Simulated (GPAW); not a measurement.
Entries from a set of simulations; values are calculated unless marked as measured.

```xyz
10
Lattice="9.000 0.000 0.000 0.000 9.000 0.000 0.000 0.000 24.750" Properties=species:S:1:pos:R:3 subject="A Sb chain with a Sn atom on top of one atom: transmission at several levels" method="GPAW LCAO, PAW setups; Landauer transmission from Green's functions with principal layers (ASE), zero bias (and 1 further level or step)" program="GPAW 26.7.0" settings_of_one_run="DZP basis, PBE, grid spacing 0.2 Å, smearing width 0.1 eV, energies (-3, 3, 0.075) eV, broadening 0.0001 eV, 1×1×3 SCF mesh, 20 k-points along the leads, period 5.5 Å, temperature 77 K, bias (0.1, 0.2, 0.5, 1, 1.5, 2) V" cost="6 runs, 2.2 min in all on 1 thread of Arm Neoverse V1, shared host (the runs of this entry)" notes="The geometry was built from estimated bond lengths and not relaxed, so the numbers describe this model structure. The run had no spin polarisation, so a magnetic state, which chains and small molecules with open shells often have, wasn’t tested. Spin-orbit coupling is left out, which matters for the heavy atoms here. The currents use the zero-bias T(E) throughout, which holds only while the bias is small against the distance to the nearest feature." conductance="2.73 G₀" transmission_at_the_fermi_level_mean_of_the_spins="2.73" thermopower="about 0 (under 1.5 μV/K)"
Sb    4.500    4.500    1.375
Sb    4.500    4.500    4.125
Sb    4.500    4.500    6.875
Sb    4.500    4.500    9.625
Sb    4.500    4.500   12.375
Sn    7.142    4.500   12.375
Sb    4.500    4.500   15.125
Sb    4.500    4.500   17.875
Sb    4.500    4.500   20.625
Sb    4.500    4.500   23.375
```

[Logs are printed without paths, hosts, clocks, repeated set-up lines and the standing remarks that a program may print on its own settings, such as how far it seeks lower states.]

[Hosts, paths, dates, database ids (printed as entryN), source tags and the programs' standing remarks are cut or masked in the printed files.]
